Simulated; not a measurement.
# F on W(100): change of the work function, part 2 of 3

How does F on the hollow site change the work function of W(100) as the layer fills?

Plane-wave DFT, PBE, built-in PAW.

So far, work function, upper face (eV): step 2 (the clean slab) 4.14.

### 3. The covered slab, k-mesh 6×6×1, coverage 0.25 ML

System of this step: W20F (F/W(100)). The cell holds 21 atoms: 20 W and 1 F. Cell: a = 6.320 Å, b = 6.320 Å, c = 24.834 Å, α = 90.0°, β = 90.0°, γ = 90.0°. Vacuum lies along c.

The clean slab as it ended is repeated in the plane and the adsorbate is set on one face; the cell's size fixes the coverage, and the k-mesh shrinks with it to keep the sampling density about even. Adsorbate and upper layers relax, since the dipole depends on the height.

input.yaml

```yaml
crystal:
  lattice:
    - [6.32, 0.0, 0.0]
    - [0.0, 6.32, 0.0]
    - [0.0, 0.0, 24.8342063339]
  atoms:
    - { symbol: W, position: [0.0, 0.0, 0.3624033673] }
    - { symbol: W, position: [0.25, 0.25, 0.4260252917] }
    - { symbol: W, position: [0.0, 0.0, 0.4896137373] }
    - { symbol: W, position: [0.25, 0.25, 0.5558376118] }
    - { symbol: W, position: [0.0, 0.0, 0.6134364082] }
    - { symbol: W, position: [0.0, 0.5, 0.3624033673] }
    - { symbol: W, position: [0.25, 0.75, 0.4260252917] }
    - { symbol: W, position: [0.0, 0.5, 0.4896137373] }
    - { symbol: W, position: [0.25, 0.75, 0.5558376118] }
    - { symbol: W, position: [0.0, 0.5, 0.6134364082] }
    - { symbol: W, position: [0.5, 0.0, 0.3624033673] }
    - { symbol: W, position: [0.75, 0.25, 0.4260252917] }
    - { symbol: W, position: [0.5, 0.0, 0.4896137373] }
    - { symbol: W, position: [0.75, 0.25, 0.5558376118] }
    - { symbol: W, position: [0.5, 0.0, 0.6134364082] }
    - { symbol: W, position: [0.5, 0.5, 0.3624033673] }
    - { symbol: W, position: [0.75, 0.75, 0.4260252917] }
    - { symbol: W, position: [0.5, 0.5, 0.4896137373] }
    - { symbol: W, position: [0.75, 0.75, 0.5558376118] }
    - { symbol: W, position: [0.5, 0.5, 0.6134364082] }
    - { symbol: F, position: [0.25, 0.25, 0.6375966327] }
kpoints:
  mp_grid: { grid: [6, 6, 1] }
hamiltonian:
  xc: pbe
scf:
  occupations: { method: fermi_dirac, width: 0.1 }
  convergence: { dr2_threshold: 1.0e-08 }
efield:
  axis: 3
  dipole_correction: true
  ramp_position: 0.97
  ramp_width: 0.06
relax:
  f_tol: 0.02
  max_steps: 60
  constraints: [{ sites: [0, 1, 5, 6, 10, 11, 15, 16] }]
output:
  dos: { projected: true, e_range: [-8, 4] }
  write_potential: true
  write_density: true
  volumetric_format: npy
  elf: true
```

Started as:

```sh
dft run input.yaml --threads 4 --pin off --max-ram 6144MiB --backend cpu --events-out ev --progress --plain --runs-dir out
```

Numbers of over 12 decimals in the logs are rounded to 6 here.

What it wrote:

```text
[...]
Crystal: 21 atoms, lattice volume = 991.938 Å³
Basis set: ecut = 420 eV, 19447 PW (Γ), exchange–correlation on 90×90×360 points (8 copies of the dense FFT grid, shifted against one another)
Bands: 173, of which v1, the nominal top of the filled ones, is band 144 counted from 1 (143 counted from 0)
Symmetry: 8 space group operations
[...]
k-points: 10 of 36
[...]
SCF iter   1: F=—  HF=-208483.511678 eV  |F-HF|=—  |Δ(HF+E_count)|=         —  Δρ=6.47e-3  dr2=3.45e0  ethr=1.77e-3  p=-0.014 e·Å  D=-2.59e-3 V/Å  ΔV_dip=0.06 eV  dr2_dipole=1.19e0  V_vac-E_F(+/−)=4.32/4.26 eV  ⟨swp⟩=9.6  Hψ=8768  notcnv=0
[...]
SCF iter  11: F=-208483.345776 eV  HF=-208483.345776 eV  |F-HF|=1.75e-9  |Δ(HF+E_count)|=   5.21e-9  Δρ=2.38e-7  dr2=1.20e-9  ethr=3.48e-12  p=0.097 e·Å  D=1.77e-2 V/Å  ΔV_dip=-0.44 eV  dr2_dipole=3.98e-11  V_vac-E_F(+/−)=3.82/4.26 eV  ⟨swp⟩=10.7  Hψ=11377  notcnv=0
SCF 1 converged in 11 iterations: F = -208483.345776 eV  dr2 = 1.20e-9
[...]
relax step   1: F+E_penalty+E_count = -208483.34577617 eV  Δ(F+E_penalty+E_count) = +0.000e0 eV  max|allowed force component| = 4.143e0 eV/Å  Δτ_max = 0.0000 Å  (11 SCF iters, accepted)
[...]
iter 1 solved again at ethr=5.00e-4 eV; its pass at ethr=3.10e-3 eV (dr2=1.43e0 eV) is discarded
[...]
SCF iter  10: F=-208484.264338 eV  HF=-208484.264338 eV  |F-HF|=3.61e-9  |Δ(HF+E_count)|=   5.80e-8  Δρ=5.96e-7  dr2=8.50e-9  ethr=3.48e-12  p=0.064 e·Å  D=1.17e-2 V/Å  ΔV_dip=-0.29 eV  dr2_dipole=1.17e-9  V_vac-E_F(+/−)=3.97/4.26 eV  ⟨swp⟩=13.4  Hψ=13892  notcnv=0
SCF 2 converged in 10 iterations: F = -208484.264338 eV  dr2 = 8.50e-9
[...]
relax step   2: F+E_penalty+E_count = -208484.26433760 eV  Δ(F+E_penalty+E_count) = -9.186e-1 eV  max|allowed force component| = 1.461e0 eV/Å  Δτ_max = 0.1845 Å  (10 SCF iters, accepted)
SCF iter   1: F=—  HF=-208484.719248 eV  |F-HF|=—  |Δ(HF+E_count)|=         —  Δρ=1.29e-2  dr2=1.12e1  ethr=3.10e-3  p=0.064 e·Å  D=1.17e-2 V/Å  ΔV_dip=-0.29 eV  dr2_dipole=3.26e0  V_vac-E_F(+/−)=4.00/4.29 eV  ⟨swp⟩=6.1  Hψ=4863  notcnv=0
[...]
SCF iter  11: F=-208484.293852 eV  HF=-208484.293852 eV  |F-HF|=1.28e-9  |Δ(HF+E_count)|=   1.55e-8  Δρ=3.95e-7  dr2=5.12e-9  ethr=3.48e-12  p=0.022 e·Å  D=4.00e-3 V/Å  ΔV_dip=-0.10 eV  dr2_dipole=5.46e-10  V_vac-E_F(+/−)=4.13/4.23 eV  ⟨swp⟩=12.1  Hψ=13128  notcnv=0
SCF 3 converged in 11 iterations: F = -208484.293852 eV  dr2 = 5.12e-9
[...]
relax step   3: F+E_penalty+E_count = -208484.29385155 eV  Δ(F+E_penalty+E_count) = -2.951e-2 eV  max|allowed force component| = 7.496e-1 eV/Å  Δτ_max = 0.2000 Å  (11 SCF iters, accepted)
[...]
relax step   4: F+E_penalty+E_count = -208484.33193415 eV  Δ(F+E_penalty+E_count) = -3.808e-2 eV  max|allowed force component| = 1.396e0 eV/Å  Δτ_max = 0.1704 Å  (11 SCF iters, accepted)
[...]
relax step   5: F+E_penalty+E_count = -208484.53222818 eV  Δ(F+E_penalty+E_count) = -2.003e-1 eV  max|allowed force component| = 3.032e-1 eV/Å  Δτ_max = 0.1262 Å  (10 SCF iters, accepted)
[...]
relax step   6: F+E_penalty+E_count = -208484.56330423 eV  Δ(F+E_penalty+E_count) = -3.108e-2 eV  max|allowed force component| = 6.777e-2 eV/Å  Δτ_max = 0.0915 Å  (10 SCF iters, accepted)
[...]
relax step   7: F+E_penalty+E_count = -208484.56543557 eV  Δ(F+E_penalty+E_count) = -2.131e-3 eV  max|allowed force component| = 2.384e-2 eV/Å  Δτ_max = 0.0104 Å  (8 SCF iters, accepted)
SCF iter   1: F=—  HF=-208484.565983 eV  |F-HF|=—  |Δ(HF+E_count)|=         —  Δρ=6.59e-5  dr2=1.03e-4  ethr=4.25e-7  p=0.008 e·Å  D=1.47e-3 V/Å  ΔV_dip=-0.04 eV  dr2_dipole=7.69e-6  V_vac-E_F(+/−)=4.20/4.24 eV  ⟨swp⟩=2.0  Hψ=2658  notcnv=0
[...]
SCF iter   6: F=-208484.565471 eV  HF=-208484.565471 eV  |F-HF|=1.13e-8  |Δ(HF+E_count)|=   5.77e-8  Δρ=3.53e-7  dr2=2.48e-9  ethr=3.48e-12  p=0.008 e·Å  D=1.48e-3 V/Å  ΔV_dip=-0.04 eV  dr2_dipole=2.42e-12  V_vac-E_F(+/−)=4.20/4.24 eV  ⟨swp⟩=11.2  Hψ=12762  notcnv=0
SCF 8 converged in 6 iterations: F = -208484.565471 eV  dr2 = 2.48e-9
relax step   8: F+E_penalty+E_count = -208484.56547056 eV  Δ(F+E_penalty+E_count) = -3.500e-5 eV  max|allowed force component| = 1.877e-3 eV/Å  Δτ_max = 0.0013 Å  (6 SCF iters, accepted)
NSCF: frozen V_eff on 10 k-points
[...]
SCF converged after 6 iterations
Free energy (F): -208484.565471 eV
[...]
Internal energy: -208483.884729 eV  (E = F + TS)
E sigma→0 (E₀):  -208484.225100 eV
Entropy (-TS):   -0.680742 eV (-32.416 meV/atom)
Fermi energy:    4.544916 eV
Dipole field:    D = 0.001483 V/Å  (p = 0.008132 e·Å, saw-weighted, corrected)
Work function:   Φ+ = 4.2001 eV   Φ− = 4.2370 eV
[...]
--- Forces (eV/Å), atoms counted from 1 ---
  atom   1  W     -0.06430903    -0.06430903     1.31732312
  atom   2  W     -0.00000000     0.00000000    -1.05320995
  atom   3  W      0.00010039     0.00010039     0.00043693
  atom   4  W     -0.00000000     0.00000000    -0.00009962
  atom   5  W     -0.00050562    -0.00050562    -0.00012342
  atom   6  W     -0.06430903     0.06430903     1.31732312
  atom   7  W     -0.00000000     0.00000000    -1.28227037
  atom   8  W      0.00010039    -0.00010039     0.00043693
  atom   9  W      0.00000000     0.00000000     0.00048015
  atom  10  W     -0.00050562     0.00050562    -0.00012342
  atom  11  W      0.06430903    -0.06430903     1.31732312
  atom  12  W      0.00000000     0.00000000    -1.28227037
  atom  13  W     -0.00010039     0.00010039     0.00043693
  atom  14  W     -0.00000000     0.00000000     0.00048015
  atom  15  W      0.00050562    -0.00050562    -0.00012342
  atom  16  W      0.06430903     0.06430903     1.31732312
  atom  17  W     -0.00000000     0.00000000    -1.65474129
  atom  18  W     -0.00010039    -0.00010039     0.00043693
  atom  19  W     -0.00000000     0.00000000     0.00187718
  atom  20  W      0.00050562     0.00050562    -0.00012342
  atom  21  F     -0.00000000     0.00000000    -0.00074439
  max |Σ_I F_I| component: 4.80e-5 eV/Å
--- Band table (eV; the first three rows and the last of 10) ---
  k-point 0: bands = [... 140 lower, 4.5550, 4.6008, 4.6008, 4.6200, 4.6200, 4.6308, 4.8109, 4.8477, ... 25 higher]
  k-point 1: bands = [... 140 lower, 4.3355, 4.4367, 4.5297, 4.6526, 4.7039, 4.7972, 4.8593, 5.0461, ... 25 higher]
  k-point 2: bands = [... 140 lower, 4.3329, 4.3623, 4.4956, 4.7684, 4.8343, 4.8648, 4.9243, 4.9942, ... 25 higher]
  k-point 9: bands = [... 140 lower, 4.2532, 4.3386, 4.3417, 4.3417, 4.3435, 4.4015, 4.4015, 4.6685, ... 25 higher]
--- Relaxed structure (8 steps of the walk, 8 accepted, 0 SCFs on fresh bases) ---
  F+E_penalty+E_count = -208484.56547056 eV   max|allowed force component| = 1.877e-3 eV/Å
  atoms:
    - { symbol: W, position: [0.0, 0.0, 0.362403] }
    - { symbol: W, position: [0.250000, 0.250000, 0.426025] }
    - { symbol: W, position: [0.00346227, 0.00346227, 0.490308] }
    - { symbol: W, position: [0.250000, 0.250000, 0.557243] }
    - { symbol: W, position: [-0.028006, -0.028006, 0.616063] }
    - { symbol: W, position: [0.0, 0.500000, 0.362403] }
    - { symbol: W, position: [0.250000, 0.750000, 0.426025] }
    - { symbol: W, position: [0.00346227, 0.496538, 0.490308] }
    - { symbol: W, position: [0.250000, 0.750000, 0.555713] }
    - { symbol: W, position: [-0.028006, 0.528006, 0.616063] }
    - { symbol: W, position: [0.500000, 0.0, 0.362403] }
    - { symbol: W, position: [0.750000, 0.250000, 0.426025] }
    - { symbol: W, position: [0.496538, 0.00346227, 0.490308] }
    - { symbol: W, position: [0.750000, 0.250000, 0.555713] }
    - { symbol: W, position: [0.528006, -0.028006, 0.616063] }
    - { symbol: W, position: [0.500000, 0.500000, 0.362403] }
    - { symbol: W, position: [0.750000, 0.750000, 0.426025] }
    - { symbol: W, position: [0.496538, 0.496538, 0.490308] }
    - { symbol: W, position: [0.750000, 0.750000, 0.550629] }
    - { symbol: W, position: [0.528006, 0.528006, 0.616063] }
    - { symbol: F, position: [0.250000, 0.250000, 0.652670] }
```

Run time: 6 min. Hardware: 4 threads of Intel Xeon Platinum 8259CL at 2.50GHz (Skylake/Cascade Lake), shared host; peak memory 4.2 GiB.

This run has no spin polarisation although its electron count is odd.

Relaxation path:

```
step  energy less that of the first step (eV)  largest force component (eV/Å)
   1                                   0.0000                          4.1426
   2                                  -0.9186                          1.4613
   3                                  -0.9481                          0.7496
   4                                  -0.9862                          1.3965
   5                                  -1.1865                          0.3032
   6                                  -1.2175                          0.0678
   7                                  -1.2197                          0.0238
   8                                  -1.2197                          0.0019
```

The run keeps the 8 symmetry operations that it works with, so distortions that break them were not tested.

The atoms that moved most (Å):

```
atom      dx      dy      dz  length
 F21   0.000   0.000   0.374   0.374
 W20   0.177   0.177   0.065   0.259
 W10  -0.177   0.177   0.065   0.259
 W15   0.177  -0.177   0.065   0.259
  W5  -0.177  -0.177   0.065   0.259
 W19   0.000   0.000  -0.129   0.129
  W3   0.022   0.022   0.017   0.035
  W8   0.022  -0.022   0.017   0.035
```

Final coordinates:

```
W F
1.0
     6.32000    0.00000    0.00000
     0.00000    6.32000    0.00000
     0.00000    0.00000   24.83421
W F
20 1
Direct
  0.00000 0.00000 0.36240
  0.25000 0.25000 0.42603
  0.00346 0.00346 0.49031
  0.25000 0.25000 0.55724
  0.97199 0.97199 0.61606
  0.00000 0.50000 0.36240
  0.25000 0.75000 0.42603
  0.00346 0.49654 0.49031
  0.25000 0.75000 0.55571
  0.97199 0.52801 0.61606
  0.50000 0.00000 0.36240
  0.75000 0.25000 0.42603
  0.49654 0.00346 0.49031
  0.75000 0.25000 0.55571
  0.52801 0.97199 0.61606
  0.50000 0.50000 0.36240
  0.75000 0.75000 0.42603
  0.49654 0.49654 0.49031
  0.75000 0.75000 0.55063
  0.52801 0.52801 0.61606
  0.25000 0.25000 0.65267
```

Numbers from this step:

```yaml
energy_at_zero_smearing: -208484.2251 eV
work_function_upper_face: 4.200 eV
work_function_lower_face: 4.237 eV
dipole_along_the_normal: 0.008132 e·Å
step_between_the_vacuum_levels: -0.03684 eV
```

Running mean over 1.58 Å of the planar mean; the ramp of the sawtooth is left out. Electron's electrostatic potential energy less the Fermi level against z:

z (Å), electron's electrostatic potential energy less the Fermi level (eV) and a bar from the least value:
```
      3.5        4.2 ##############################
      4.0        4.2 ##############################
      4.5        4.2 ##############################
      5.0        4.2 ##############################
      5.5        4.2 ##############################
      6.0        4.1 ##############################
      6.5        4.0 ##############################
      7.0        3.4 #############################
      7.5        1.7 ##########################
      8.0       -2.6 ##################
      8.5       -8.0 #########
      9.0      -11.3 ###
      9.5      -12.1 ##
     10.0      -12.3 #
     10.5      -12.4 #
     11.0      -12.5 #
     11.5      -12.5 #
     12.0      -12.6 #
     12.5      -12.6 #
     13.0      -12.5 #
     13.5      -12.6 #
     14.0      -12.9 
     14.5      -13.1 
     15.0      -12.9 
     15.5      -11.4 ###
     16.0       -7.1 ##########
     16.5       -1.6 ####################
     17.0        2.1 ##########################
     17.5        3.6 #############################
     18.0        4.0 ##############################
     18.5        4.1 ##############################
     19.0        4.2 ##############################
     19.5        4.2 ##############################
     20.0        4.2 ##############################
     20.5        4.2 ##############################
     21.0        4.2 ##############################
     21.5        4.2 ##############################
```

The density of states has structure finer than the step of the table below, so its rows give means over 0.5 eV, whole bins alone (the curve runs from -8 to 1.98 eV). Peaks (eV: height): -3.73: 36.1, -2.98: 38.3, -2.47: 51.3, -2.32: 39.1, -0.12: 35.3, 1.26: 34.8, 1.89: 38.9.

Table of density of states by energy, zero at the Fermi level; means over each step:

```
energy (eV)  density of states (states/eV a cell)
       -7.5                                  1.69
       -7.0                                  10.6
       -6.5                                  4.84
       -6.0                                  7.59
       -5.5                                  9.67
       -5.0                                  13.4
       -4.5                                  14.1
       -4.0                                  25.9
       -3.5                                  14.5
       -3.0                                  26.7
       -2.5                                  26.4
       -2.0                                  23.9
       -1.5                                  21.0
       -1.0                                  16.4
       -0.5                                  19.1
        0.0                                  19.8
        0.5                                  20.4
        1.0                                  20.8
        1.5                                  27.4
```

Projected DOS per atom over height of the atomic layer and energy from the Fermi level. Layers: W4 W4 W4 W4 W4 F from below.

Ten even steps from '0' (0.0 states/eV) to '9' (7.6 states/eV), each cell a mean:
```
211110
211110
101010
100010
200010
200010
100010
110010
111110
111110
121110
011110
011100
111110
001100
001100
001000
000000
000001
000009
000000
000000
```
Columns: height of the atomic layer (Å) from 9 to 16.2 (not evenly spaced); rows upwards: energy from the Fermi level (eV) from -7.96 to 1.95.

Electrostatic potential energy in the ca plane at fractional y = 0.250, with atoms of W and F within 0.2 Å of it. With pseudopotentials it is smooth inside the atoms' cores, unlike the true potential.

Values in eV, 9 rows by 16 columns, each cell a mean:
```
  7   5  -2  -2   5   0  -4   5   7   8   9   9   9   9   9   9
  9   4 -37 -33   3 -26 -43   1   8   9   9   9   9   9   9   9
  9   4 -42 -38   3 -30 -48   0   9   9   9   9   9   9   9   9
  7   5  -8  -7   5  -4 -11   5   7   8   9   9   9   9   9   9
  7   5   4   4   5   5   4   6   7   8   9   9   9   9   9   9
  8   5 -19 -16   5 -10 -24   2  -2   8   9   9   9   9   9   9
  9   3 -46 -41   3 -32 -52  -5 -37  -1   9   9   9   9   9   9
  8   5 -27 -24   4 -16 -34   1 -10   6   9   9   9   9   9   9
  7   5   2   3   5   4   2   6   7   8   9   9   9   9   9   9
```
Columns run along c (16.0 Å, from fractional 0.31 to 0.96 of the cell; values clipped at the 3rd and 97th percentile), rows up along a (6.3 Å). Atoms in or near the plane, at fractional coordinates: W at (0.43, 0.25), W at (0.56, 0.25), W at (0.43, 0.75), W at (0.56, 0.75), F at (0.65, 0.25).

Valence density in the ca plane at fractional y = 0.250, with atoms of W and F within 0.2 Å of it. It is the smooth field of the valence electrons, not physical close to the nuclei.

Ten steps, logarithmic in the rise over the least value, from '0' (0 e/Å³) to '9' (12 e/Å³), each cell a mean:
```
11122222222222222222211000000000000000000000
01122334443222334432211000000000000000000000
01122367764222367764211000000000000000000000
01112478875222478875211000000000000000000000
01112478875222478875211000000000000000000000
01122367764222367764211000000000000000000000
01122234433222334432211000000000000000000000
11222222222222222222211000000000000000000000
11222222222222222222211100000000000000000000
01122233332222233332211211000000000000000000
01122346653222346653224542100000000000000000
01112468874222468874237874100000000000000000
00112478875222478775248996200000000000000000
01112468874222468874236874100000000000000000
01122346653222346653223442100000000000000000
01122233332222233332211111000000000000000000
11222222222222222222211100000000000000000000
```
Columns run along c (16.0 Å, from fractional 0.31 to 0.96 of the cell), rows up along a (6.3 Å). Atoms in or near the plane, at fractional coordinates: W at (0.43, 0.25), W at (0.56, 0.25), W at (0.43, 0.75), W at (0.56, 0.75), F at (0.65, 0.25).

ELF in the ca plane at fractional y = 0.250, with atoms of W and F within 0.2 Å of it. It is the smooth field of the valence electrons, not physical close to the nuclei.

Values, 9 rows by 16 columns, each cell a mean:
```
0.38 0.45 0.29 0.31 0.46 0.36 0.27 0.41 0.24 0.08 0.02 0.00 0.00 0.00 0.00 0.00
0.33 0.35 0.49 0.46 0.35 0.43 0.52 0.31 0.36 0.16 0.04 0.00 0.00 0.00 0.00 0.00
0.32 0.32 0.47 0.46 0.31 0.44 0.49 0.29 0.37 0.16 0.04 0.01 0.00 0.00 0.00 0.00
0.36 0.45 0.30 0.31 0.46 0.35 0.30 0.40 0.27 0.10 0.02 0.00 0.00 0.00 0.00 0.00
0.39 0.44 0.35 0.39 0.43 0.42 0.33 0.34 0.12 0.05 0.01 0.00 0.00 0.00 0.00 0.00
0.35 0.43 0.37 0.37 0.44 0.37 0.41 0.20 0.56 0.33 0.02 0.00 0.00 0.00 0.00 0.00
0.33 0.30 0.44 0.44 0.28 0.41 0.44 0.31 0.69 0.59 0.04 0.00 0.00 0.00 0.00 0.00
0.34 0.40 0.45 0.42 0.41 0.39 0.50 0.21 0.67 0.42 0.02 0.00 0.00 0.00 0.00 0.00
0.39 0.45 0.32 0.37 0.44 0.40 0.29 0.30 0.15 0.07 0.01 0.00 0.00 0.00 0.00 0.00
```
Columns run along c (16.0 Å, from fractional 0.31 to 0.96 of the cell), rows up along a (6.3 Å). Atoms in or near the plane, at fractional coordinates: W at (0.43, 0.25), W at (0.56, 0.25), W at (0.43, 0.75), W at (0.56, 0.75), F at (0.65, 0.25).

The relaxation took 8 steps and lowered the energy by 1.2 eV; the largest force on the free atoms ends at 0.0019 eV/Å.

By hand: a sheet of dipoles makes a step −p/(ε₀A) in the electron's potential. With e/ε₀ = 180.95 V·Å, p = 0.008132 e·Å and A = 39.94 Å², that is −180.95 × (0.008132) / 39.94 = -0.037 eV, and the two vacuum levels of the run differ by -0.037 eV.

The covered face has 4.20 eV, +0.06 eV against the clean one; the bare back face has moved by -0.01 eV, a measure of how thin the slab is.

(Part 2 of 3 ends here.)

[Logs are printed without paths, hosts, clocks, repeated set-up lines and the standing remarks that a program may print on its own settings, such as how far it seeks lower states.]

[Hosts, paths, dates, database ids (printed as entryN), source tags and the programs' standing remarks are cut or masked in the printed files.]

[Maps of the electrostatic potential energy from the program leave out the sawtooth potential of an applied field or a dipole correction, so their vacuum need not be flat; planar profiles and work functions include it.]

[The density of states shown here was stored with 400 of the rows of the run's finer table, so its peaks can read low, often by over a quarter, or be missed, and its means over a window can be off by a tenth or more.]
